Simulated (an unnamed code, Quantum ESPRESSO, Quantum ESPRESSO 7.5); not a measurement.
# Work function of Ta(100), 5 layers, one monolayer of Br on bridge sites

Wanted: work functions and the surface dipole of Ta(100), 5 layers, one monolayer of Br on bridge sites at several levels, with their cost.

Program: Quantum ESPRESSO 7.5. Level of theory: plane-wave DFT, PBE, GBRV ultrasoft pseudopotentials (geometry and cross-check by the unnamed code with PAW datasets; geometry under PBE). Results are calculated unless marked as measured.

### Step 1. The structure

The cell holds 6 atoms: 5 Ta and 1 Br. Cell: a = 3.310 Å, b = 3.310 Å, c = 25.620 Å, α = 90.0°, β = 90.0°, γ = 90.0°. It derives from Ta. Vacuum lies along c.

Coordinates:

```cif
data_structure
_symmetry_space_group_name_H-M 'P 1'
_symmetry_Int_Tables_number 1
_cell_length_a 3.3100
_cell_length_b 3.3100
_cell_length_c 25.6200
_cell_angle_alpha 90.000
_cell_angle_beta 90.000
_cell_angle_gamma 90.000
_cell_volume 280.70
loop_
_atom_site_label
_atom_site_type_symbol
_atom_site_fract_x
_atom_site_fract_y
_atom_site_fract_z
_atom_site_occupancy
Ta1 Ta 0.00000 0.00000 0.32397 1
Ta2 Ta 0.50000 0.50000 0.38856 1
Ta3 Ta 0.00000 0.00000 0.45316 1
Ta4 Ta 0.50000 0.50000 0.51776 1
Ta5 Ta 0.00000 0.00000 0.58236 1
Br6 Br 0.50000 0.00000 0.67531 1
```

### Step 2. Relaxation with the unnamed code

A relaxation in the unnamed code fixes the structure of this slab for the runs on it.

Contents of input.yaml:

```yaml
crystal:
  lattice:
    - [3.31, 0.0, 0.0]
    - [0.0, 3.31, 0.0]
    - [0.0, 0.0, 25.62]
  atoms:
    - { symbol: Ta, position: [0.0, 0.0, 0.3239656518] }
    - { symbol: Ta, position: [0.5, 0.5, 0.3885636222] }
    - { symbol: Ta, position: [0.0, 0.0, 0.4531615925] }
    - { symbol: Ta, position: [0.5, 0.5, 0.5177595628] }
    - { symbol: Ta, position: [0.0, 0.0, 0.5823575332] }
    - { symbol: Br, position: [0.5, 0.0, 0.6753076074] }
kpoints:
  mp_grid: { grid: [8, 8, 1] }
hamiltonian:
  xc: pbe
scf:
  occupations: { method: fermi_dirac, width: 0.1 }
  convergence: { dr2_threshold: 1.0e-08 }
efield:
  axis: 3
  dipole_correction: true
  ramp_position: 0.97
  ramp_width: 0.04
relax:
  f_tol: 0.01
  constraints: [{ sites: [0, 1, 2] }]
output:
  write_potential: true
  write_density: true
  volumetric_format: npy
```

The run is started by

```bash
$ dft run input.yaml --threads 4 --pin off --max-ram 8192MiB --backend cpu --events-out ev --progress --plain --runs-dir out
```

Numbers of over 12 decimals in the logs are rounded to 6 here.

Output:

```text
Engine: dft, aarch64-unknown-linux-gnu
Pseudopotentials: kind: paw
Pseudopotential: Ta, paw, valence charge 13, recommended cutoff 420 eV (normal), Ta.paw
Pseudopotential: Br, paw, valence charge 7, recommended cutoff 420 eV (normal), Br.paw
Functional definition: PBE
  parameter kappa = 0.804
  parameter beta = 0.066725
  exchange = pbe_x(kappa = kappa, mu = beta*pi^2/3)
  correlation = pbe_c(beta = beta)
Crystal: 6 atoms, lattice volume = 280.695 Å³
Basis set: ecut = 420 eV, 5549 PW (Γ), exchange–correlation on 48×48×360 points (8 copies of the dense FFT grid, shifted against one another)
Bands: 44, of which v1, the nominal top of the filled ones, is band 36 counted from 1 (35 counted from 0)
Symmetry: 4 space group operations
Space group: Pmm2 (ITA 25), of the structure as read, at distance tolerance 6.5e-5 Å
k-points: 25 of 64
Non-local potential: Ta, projectors of the file, l = 0: 3, l = 1: 2, l = 2: 2, l = 3: 1
Non-local potential: Br, projectors of the file, l = 0: 2, l = 1: 2, l = 2: 2
PAW form: soft (Blöchl's): semilocal exchange-correlation on the pseudo side does not see the compensation charge
PAW one-centre angular grid: Ta, 590 points (default); XC on 64 Gauss nodes
PAW one-centre angular grid: Br, 110 points (default); XC on 64 Gauss nodes
Initial density: superposition of atomic densities (neutral atoms: chi_scale 0, normalization atom), corrected by the library's trained network
Initial wavefunctions: pseudopotential atomic-orbital guess
Functional: x = pbe(κ = 0.804, μ = 0.219515), c = pbe(β = 0.066725)
SCF iter   1: F=—  HF=-52442.946182 eV  |F-HF|=—  |Δ(HF+E_count)|=         —  Δρ=7.27e-3  dr2=2.11e0  ethr=1.77e-3  p=-0.107 e·Å  D=-6.87e-2 V/Å  ΔV_dip=1.76 eV  dr2_dipole=1.94e-1  V_vac-E_F(+/−)=5.81/4.05 eV  ⟨swp⟩=8.9  Hψ=5451  notcnv=0
efield: sawtooth ramp at fractional position 0.9700 (set: `efield.ramp_position`, or a place that a band, a saddle search or an elastic batch's reference lends), width 0.0400; the density the first Hamiltonian is built on has a dipole p = -0.107 e·Å; the dipole correction subtracts the counter field D = -6.87e-2 V/Å, which shifts the + side's vacuum level by +1.76 eV against the − side's; the planar-averaged density in the ramp window peaks in size at 3.1e-5 e/Å³
preconditioner: auto → LDOS  [metal: Δε(μ)=0.024 eV  Ē_g=4.629 eV  σ=0.100 eV  W_gap=0.06  n_scr=52 (ndim 8)  ℏωp=12.5 eV  f_vac=0.510  D(μ)=5.44/eV (n_scr^D=14)  β→1.0]
SCF iter   2: F=—  HF=-52442.863474 eV  |F-HF|=—  |Δ(HF+E_count)|=   8.27e-2  Δρ=2.59e-3  dr2=1.35e-1  ethr=1.77e-3  p=-0.080 e·Å  D=-5.16e-2 V/Å  ΔV_dip=1.32 eV  dr2_dipole=3.92e-3  V_vac-E_F(+/−)=5.24/3.91 eV  ⟨swp⟩=3.2  Hψ=1504  notcnv=0
SCF iter   3: F=—  HF=-52442.860976 eV  |F-HF|=—  |Δ(HF+E_count)|=   2.50e-3  Δρ=7.04e-4  dr2=8.93e-3  ethr=1.88e-4  p=-0.089 e·Å  D=-5.74e-2 V/Å  ΔV_dip=1.47 eV  dr2_dipole=1.73e-4  V_vac-E_F(+/−)=5.45/3.98 eV  ⟨swp⟩=2.1  Hψ=1436  notcnv=0
SCF iter   4: F=—  HF=-52442.860728 eV  |F-HF|=—  |Δ(HF+E_count)|=   2.48e-4  Δρ=2.91e-4  dr2=1.43e-3  ethr=1.24e-5  p=-0.083 e·Å  D=-5.35e-2 V/Å  ΔV_dip=1.37 eV  dr2_dipole=1.04e-5  V_vac-E_F(+/−)=5.34/3.97 eV  ⟨swp⟩=2.9  Hψ=1589  notcnv=0
SCF iter   5: F=—  HF=-52442.860577 eV  |F-HF|=—  |Δ(HF+E_count)|=   1.52e-4  Δρ=8.73e-5  dr2=6.44e-5  ethr=1.98e-6  p=-0.085 e·Å  D=-5.48e-2 V/Å  ΔV_dip=1.40 eV  dr2_dipole=2.86e-5  V_vac-E_F(+/−)=5.38/3.98 eV  ⟨swp⟩=2.9  Hψ=1575  notcnv=0
SCF iter   6: F=—  HF=-52442.860597 eV  |F-HF|=—  |Δ(HF+E_count)|=   1.99e-5  Δρ=2.92e-5  dr2=3.89e-6  ethr=8.94e-8  p=-0.084 e·Å  D=-5.45e-2 V/Å  ΔV_dip=1.40 eV  dr2_dipole=2.21e-11  V_vac-E_F(+/−)=5.38/3.98 eV  ⟨swp⟩=2.7  Hψ=1695  notcnv=0
SCF iter   7: F=—  HF=-52442.860668 eV  |F-HF|=—  |Δ(HF+E_count)|=   7.10e-5  Δρ=1.01e-5  dr2=9.51e-7  ethr=5.40e-9  p=-0.084 e·Å  D=-5.44e-2 V/Å  ΔV_dip=1.39 eV  dr2_dipole=2.67e-7  V_vac-E_F(+/−)=5.38/3.99 eV  ⟨swp⟩=2.8  Hψ=2014  notcnv=0
SCF iter   8: F=—  HF=-52442.860668 eV  |F-HF|=—  |Δ(HF+E_count)|=   1.62e-7  Δρ=2.87e-6  dr2=7.80e-8  ethr=1.32e-9  p=-0.084 e·Å  D=-5.43e-2 V/Å  ΔV_dip=1.39 eV  dr2_dipole=6.38e-9  V_vac-E_F(+/−)=5.38/3.99 eV  ⟨swp⟩=2.9  Hψ=1975  notcnv=0
SCF iter   9: F=-52442.860668 eV  HF=-52442.860668 eV  |F-HF|=7.25e-9  |Δ(HF+E_count)|=   4.93e-8  Δρ=8.89e-7  dr2=6.26e-9  ethr=1.39e-11  p=-0.084 e·Å  D=-5.43e-2 V/Å  ΔV_dip=1.39 eV  dr2_dipole=2.01e-10  V_vac-E_F(+/−)=5.38/3.99 eV  ⟨swp⟩=11.6  Hψ=8537  notcnv=0
SCF 1 converged in 9 iterations: F = -52442.860668 eV  dr2 = 6.26e-9
  greatest PAW one-centre occupation: 0.999 electrons in one spin orbital (limit 2), on the Ta atom at site 3 (counted from 0), in its partial waves of l = 0
relax step   1: F+E_penalty+E_count = -52442.86066776 eV  Δ(F+E_penalty+E_count) = +0.000e0 eV  max|allowed force component| = 1.818e0 eV/Å  Δτ_max = 0.0000 Å  (9 SCF iters, accepted)
Initial density: handed on by an earlier stage of this run
Initial wavefunctions: those handed on with the density
iter 1 solved again at ethr=1.74e-3 eV; its pass at ethr=3.10e-3 eV (dr2=1.25e0 eV) is discarded
SCF iter   1: F=—  HF=-52443.322788 eV  |F-HF|=—  |Δ(HF+E_count)|=         —  Δρ=9.72e-3  dr2=1.27e0  ethr=1.74e-3  p=-0.084 e·Å  D=-5.43e-2 V/Å  ΔV_dip=1.39 eV  dr2_dipole=1.31e-1  V_vac-E_F(+/−)=5.33/3.94 eV  ⟨swp⟩=1.2  Hψ=4482  notcnv=0
efield: sawtooth ramp at fractional position 0.9700 (set: `efield.ramp_position`, or a place that a band, a saddle search or an elastic batch's reference lends), width 0.0400; the density the first Hamiltonian is built on has a dipole p = -0.084 e·Å; the dipole correction subtracts the counter field D = -5.43e-2 V/Å, which shifts the + side's vacuum level by +1.39 eV against the − side's; the planar-averaged density in the ramp window peaks in size at 2.0e-6 e/Å³
preconditioner: auto → LDOS  [metal: Δε(μ)=0.014 eV  Ē_g=4.769 eV  σ=0.100 eV  W_gap=0.04  n_scr=52 (ndim 8)  ℏωp=12.5 eV  f_vac=0.517  D(μ)=6.12/eV (n_scr^D=36)  β→1.0]
SCF iter   2: F=—  HF=-52443.227337 eV  |F-HF|=—  |Δ(HF+E_count)|=   9.55e-2  Δρ=5.55e-3  dr2=2.61e-1  ethr=1.74e-3  p=0.001 e·Å  D=8.39e-4 V/Å  ΔV_dip=-0.02 eV  dr2_dipole=1.55e-2  V_vac-E_F(+/−)=3.98/4.00 eV  ⟨swp⟩=3.7  Hψ=1925  notcnv=0
SCF iter   3: F=—  HF=-52443.169973 eV  |F-HF|=—  |Δ(HF+E_count)|=   5.74e-2  Δρ=1.72e-3  dr2=3.59e-2  ethr=3.62e-4  p=-0.044 e·Å  D=-2.81e-2 V/Å  ΔV_dip=0.72 eV  dr2_dipole=2.40e-3  V_vac-E_F(+/−)=4.72/4.00 eV  ⟨swp⟩=3.0  Hψ=2170  notcnv=0
[...]
SCF iter   4: F=—  HF=-52443.181911 eV  |F-HF|=—  |Δ(HF+E_count)|=   8.67e-4  Δρ=2.83e-4  dr2=1.54e-3  ethr=1.51e-5  p=-0.036 e·Å  D=-2.35e-2 V/Å  ΔV_dip=0.60 eV  dr2_dipole=4.68e-5  V_vac-E_F(+/−)=4.60/4.00 eV  ⟨swp⟩=2.3  Hψ=1471  notcnv=0
SCF iter   5: F=—  HF=-52443.181867 eV  |F-HF|=—  |Δ(HF+E_count)|=   4.36e-5  Δρ=5.91e-5  dr2=3.19e-5  ethr=2.14e-6  p=-0.037 e·Å  D=-2.35e-2 V/Å  ΔV_dip=0.60 eV  dr2_dipole=3.06e-7  V_vac-E_F(+/−)=4.60/4.00 eV  ⟨swp⟩=1.7  Hψ=1167  notcnv=0
SCF iter   6: F=—  HF=-52443.181853 eV  |F-HF|=—  |Δ(HF+E_count)|=   1.43e-5  Δρ=1.61e-5  dr2=1.96e-6  ethr=4.43e-8  p=-0.036 e·Å  D=-2.35e-2 V/Å  ΔV_dip=0.60 eV  dr2_dipole=5.54e-7  V_vac-E_F(+/−)=4.60/4.00 eV  ⟨swp⟩=3.1  Hψ=2074  notcnv=0
SCF iter   7: F=—  HF=-52443.181922 eV  |F-HF|=—  |Δ(HF+E_count)|=   6.91e-5  Δρ=4.09e-6  dr2=1.48e-7  ethr=2.72e-9  p=-0.036 e·Å  D=-2.35e-2 V/Å  ΔV_dip=0.60 eV  dr2_dipole=1.00e-8  V_vac-E_F(+/−)=4.60/4.00 eV  ⟨swp⟩=2.4  Hψ=1744  notcnv=0
SCF iter   8: F=—  HF=-52443.181922 eV  |F-HF|=—  |Δ(HF+E_count)|=   5.36e-8  Δρ=1.56e-6  dr2=1.82e-8  ethr=2.06e-10  p=-0.036 e·Å  D=-2.35e-2 V/Å  ΔV_dip=0.60 eV  dr2_dipole=3.78e-9  V_vac-E_F(+/−)=4.60/4.00 eV  ⟨swp⟩=2.7  Hψ=2045  notcnv=0
SCF iter   9: F=-52443.181922 eV  HF=-52443.181922 eV  |F-HF|=2.34e-9  |Δ(HF+E_count)|=   3.86e-9  Δρ=5.84e-7  dr2=1.86e-9  ethr=1.39e-11  p=-0.036 e·Å  D=-2.35e-2 V/Å  ΔV_dip=0.60 eV  dr2_dipole=1.12e-11  V_vac-E_F(+/−)=4.60/4.00 eV  ⟨swp⟩=11.1  Hψ=8166  notcnv=0
SCF 3 converged in 9 iterations: F = -52443.181922 eV  dr2 = 1.86e-9
relax step   3: F+E_penalty+E_count = -52443.18192196 eV  Δ(F+E_penalty+E_count) = -1.511e-2 eV  max|allowed force component| = 1.925e-1 eV/Å  Δτ_max = 0.1953 Å  (9 SCF iters, accepted)
[...]
relax step   4: F+E_penalty+E_count = -52443.19345147 eV  Δ(F+E_penalty+E_count) = -1.153e-2 eV  max|allowed force component| = 3.109e-2 eV/Å  Δτ_max = 0.0756 Å  (8 SCF iters, accepted)
SCF iter   1: F=—  HF=-52443.193477 eV  |F-HF|=—  |Δ(HF+E_count)|=         —  Δρ=1.65e-4  dr2=7.29e-4  ethr=3.39e-6  p=-0.037 e·Å  D=-2.39e-2 V/Å  ΔV_dip=0.61 eV  dr2_dipole=9.84e-5  V_vac-E_F(+/−)=4.61/3.99 eV  ⟨swp⟩=2.1  Hψ=1830  notcnv=0
efield: sawtooth ramp at fractional position 0.9700 (set: `efield.ramp_position`, or a place that a band, a saddle search or an elastic batch's reference lends), width 0.0400; the density the first Hamiltonian is built on has a dipole p = -0.037 e·Å; the dipole correction subtracts the counter field D = -2.39e-2 V/Å, which shifts the + side's vacuum level by +0.61 eV against the − side's; the planar-averaged density in the ramp window peaks in size at 2.7e-6 e/Å³
preconditioner: auto → LDOS  [metal: Δε(μ)=0.030 eV  Ē_g=4.944 eV  σ=0.100 eV  W_gap=0.08  n_scr=52 (ndim 8)  ℏωp=12.5 eV  f_vac=0.521  D(μ)=5.79/eV (n_scr^D=26)  β→1.0]
SCF iter   2: F=—  HF=-52443.193440 eV  |F-HF|=—  |Δ(HF+E_count)|=   3.69e-5  Δρ=5.02e-5  dr2=3.17e-5  ethr=1.01e-6  p=-0.038 e·Å  D=-2.42e-2 V/Å  ΔV_dip=0.62 eV  dr2_dipole=2.51e-6  V_vac-E_F(+/−)=4.61/3.99 eV  ⟨swp⟩=1.4  Hψ=1321  notcnv=0
SCF iter   3: F=—  HF=-52443.193433 eV  |F-HF|=—  |Δ(HF+E_count)|=   6.70e-6  Δρ=2.33e-5  dr2=6.20e-6  ethr=4.40e-8  p=-0.037 e·Å  D=-2.40e-2 V/Å  ΔV_dip=0.62 eV  dr2_dipole=1.08e-6  V_vac-E_F(+/−)=4.61/3.99 eV  ⟨swp⟩=2.8  Hψ=1969  notcnv=0
SCF iter   4: F=—  HF=-52443.193500 eV  |F-HF|=—  |Δ(HF+E_count)|=   6.64e-5  Δρ=8.09e-6  dr2=1.40e-6  ethr=8.61e-9  p=-0.037 e·Å  D=-2.41e-2 V/Å  ΔV_dip=0.62 eV  dr2_dipole=1.37e-8  V_vac-E_F(+/−)=4.61/3.99 eV  ⟨swp⟩=2.0  Hψ=1446  notcnv=0
SCF iter   5: F=—  HF=-52443.193500 eV  |F-HF|=—  |Δ(HF+E_count)|=   2.90e-8  Δρ=1.97e-6  dr2=3.35e-8  ethr=1.95e-9  p=-0.037 e·Å  D=-2.41e-2 V/Å  ΔV_dip=0.62 eV  dr2_dipole=2.29e-9  V_vac-E_F(+/−)=4.61/3.99 eV  ⟨swp⟩=2.2  Hψ=1518  notcnv=0
SCF iter   6: F=-52443.193500 eV  HF=-52443.193500 eV  |F-HF|=6.97e-9  |Δ(HF+E_count)|=   1.03e-8  Δρ=7.22e-7  dr2=1.88e-9  ethr=1.39e-11  p=-0.037 e·Å  D=-2.41e-2 V/Å  ΔV_dip=0.62 eV  dr2_dipole=1.70e-10  V_vac-E_F(+/−)=4.61/3.99 eV  ⟨swp⟩=11.1  Hψ=8293  notcnv=0
SCF 5 converged in 6 iterations: F = -52443.193500 eV  dr2 = 1.88e-9
relax step   5: F+E_penalty+E_count = -52443.19349987 eV  Δ(F+E_penalty+E_count) = -4.839e-5 eV  max|allowed force component| = 5.612e-3 eV/Å  Δτ_max = 0.0027 Å  (6 SCF iters, accepted)
NSCF: frozen V_eff on 25 k-points
the band table was solved once a step of the walk had ended and its energy, with any forces and stress, was formed, with the checks that follow a solve (5502 applications of the Hamiltonian). They found nothing against the state; the energy, forces and stress were not computed again (output.eigenvalues in the input reference)
WARN: The output density's exchange-correlation potential varies sharply where the density is thin. Do not read a vacuum level from v_tot or v_xc, or from such a field of the output density. On a cell that repeats whose density bears no net charge and no dipole along the vacuum's axis use v_es (v_loc + v_h of the components); under efield.dipole_correction with no amplitude use v_es + v_field, which holds any externa [...]
SCF converged after 6 iterations
Free energy (F): -52443.193500 eV
Harris-Foulkes:  -52443.193500 eV  (|F-HF|=6.97e-9)
Internal energy: -52443.001516 eV  (E = F + TS)
E sigma→0 (E₀):  -52443.097508 eV
Entropy (-TS):   -0.191984 eV (-31.997 meV/atom)
Fermi energy:    4.216746 eV
Dipole field:    D = -0.024133 V/Å  (p = -0.037435 e·Å, saw-weighted, corrected)
Work function:   Φ+ = 4.6111 eV   Φ− = 3.9928 eV
Levels:          The Fermi level and band energies are counted from a zero that moves with the ramp; work functions are not
--- Per-component energies (eV) ---
  E_band       = -1500.746038
  E_kinetic    = 1953.890307
  E_local      = -75022.741574  (includes V_loc(G=0)·N_el)
  E_nonlocal   = 142.963089
  E_hartree    = 36558.725342
  E_xc         = -1351.782758
  E_vxc        = -1117.121039  (∫ρ·V_xc dr)
  E_paw        = -44228.470049  (= ΣΔE_a)
  E_vpaw       = -574.459913  (= ΣTr[D̂ρ^β])
  E_aug_tail   = 0.000710  (compensation charges beyond the density's cutoff)
  E_efield     = 0.000452  (sawtooth field / dipole correction)
  E_vefield    = -0.726410  (∫n·V_field dr)
  E_ewald      = 29504.412966
  E_smearing   = -0.191984  (= −TS)
  E_closure    = 0.000000  (closes the sum)
  Σ components = -52443.193500   (vs F -52443.193500, Δ=0.00e0)
--- Forces (eV/Å), atoms counted from 1 ---
  atom   1  Ta     0.00000000     0.00000000     1.22380210
  atom   2  Ta     0.00000000     0.00000000    -1.33001409
  atom   3  Ta     0.00000000     0.00000000     0.10405003
  atom   4  Ta     0.00000000     0.00000000     0.00561162
  atom   5  Ta     0.00000000     0.00000000    -0.00249706
  atom   6  Br     0.00000000     0.00000000    -0.00093337
  max |Σ_I F_I| component: 1.92e-5 eV/Å
--- Band table (eV; the first three rows and the last of 25) ---
  k-point 0: bands = [... 32 lower, 4.1400, 4.7054, 4.7058, 4.8680, 4.9339, 4.9446, 5.0488, 5.5232, ... 4 higher]
  k-point 1: bands = [... 32 lower, 3.9789, 4.3134, 4.3770, 4.4087, 4.9094, 5.0326, 5.0724, 5.1449, ... 4 higher]
  k-point 2: bands = [... 32 lower, 3.6074, 3.7508, 3.7695, 4.2637, 4.5267, 4.7548, 4.7847, 5.4789, ... 4 higher]
  k-point 24: bands = [... 32 lower, 2.8753, 2.9861, 3.2602, 4.1573, 4.5298, 5.7603, 6.3973, 6.4555, ... 4 higher]
--- Relaxed structure (5 steps of the walk, 5 accepted, 0 SCFs on fresh bases) ---
  F+E_penalty+E_count = -52443.19349987 eV   max|allowed force component| = 5.612e-3 eV/Å
  atoms:
    - { symbol: Ta, position: [0.0, 0.0, 0.323966] }
    - { symbol: Ta, position: [0.5, 0.5, 0.3885636222] }
    - { symbol: Ta, position: [0.0, 0.0, 0.453162] }
    - { symbol: Ta, position: [0.5, 0.5, 0.518296] }
    - { symbol: Ta, position: [0.0, 0.0, 0.582299] }
    - { symbol: Br, position: [0.5, 0.0, 0.663134] }
```

Elapsed: 29 s, on 4 threads of Arm Neoverse V2, shared host; peak memory 0.67 GiB; 1.9 min of CPU time.

Relaxation path:

```csv
step,energy less that of the first step (eV),largest force component (eV/Å)
1,0.0000,1.8179
2,-0.3061,0.2640
3,-0.3213,0.1925
4,-0.3328,0.0311
5,-0.3328,0.0056
```

The atoms that moved most (Å):

```csv
atom,dx,dy,dz,length
Br6,0.000,0.000,-0.312,0.312
Ta4,0.000,0.000,0.014,0.014
```

The relaxed structure:

```xyz
6
Lattice="3.3100 0.0000 0.0000 0.0000 3.3100 0.0000 0.0000 0.0000 25.6200" Properties=species:S:1:pos:R:3
Ta    0.0000    0.0000    8.3000
Ta    1.6550    1.6550    9.9550
Ta    0.0000    0.0000   11.6100
Ta    1.6550    1.6550   13.2787
Ta    0.0000    0.0000   14.9185
Br    1.6550    0.0000   16.9895
```

The relaxation lowers the energy by 55 meV an atom. Held were the atoms numbered 1, 2 and 3; the forces quoted are those on the free ones.

Numbers from this step:

```
free energy                     : -52443.1935 eV
energy at zero smearing         : -52443.0975 eV
smearing term TS                : 0.1920 eV
Fermi energy                    : 4.217 eV
symmetry operations             : 4
work function of the upper face : 4.611 eV
work function of the lower face : 3.993 eV
dipole along the normal         : -0.03744 e·Å
```

(Part 1 of 6 ends here.)

[Logs are printed without paths, hosts, clocks, repeated set-up lines and the standing remarks that a program may print on its own settings, such as how far it seeks lower states.]

[Hosts, paths, dates, database ids (printed as entryN), source tags and the programs' standing remarks are cut or masked in the printed files.]

[Maps of the electrostatic potential energy from the unnamed code leave out the sawtooth potential of an applied field or a dipole correction, so their vacuum need not be flat; planar profiles and work functions include it.]
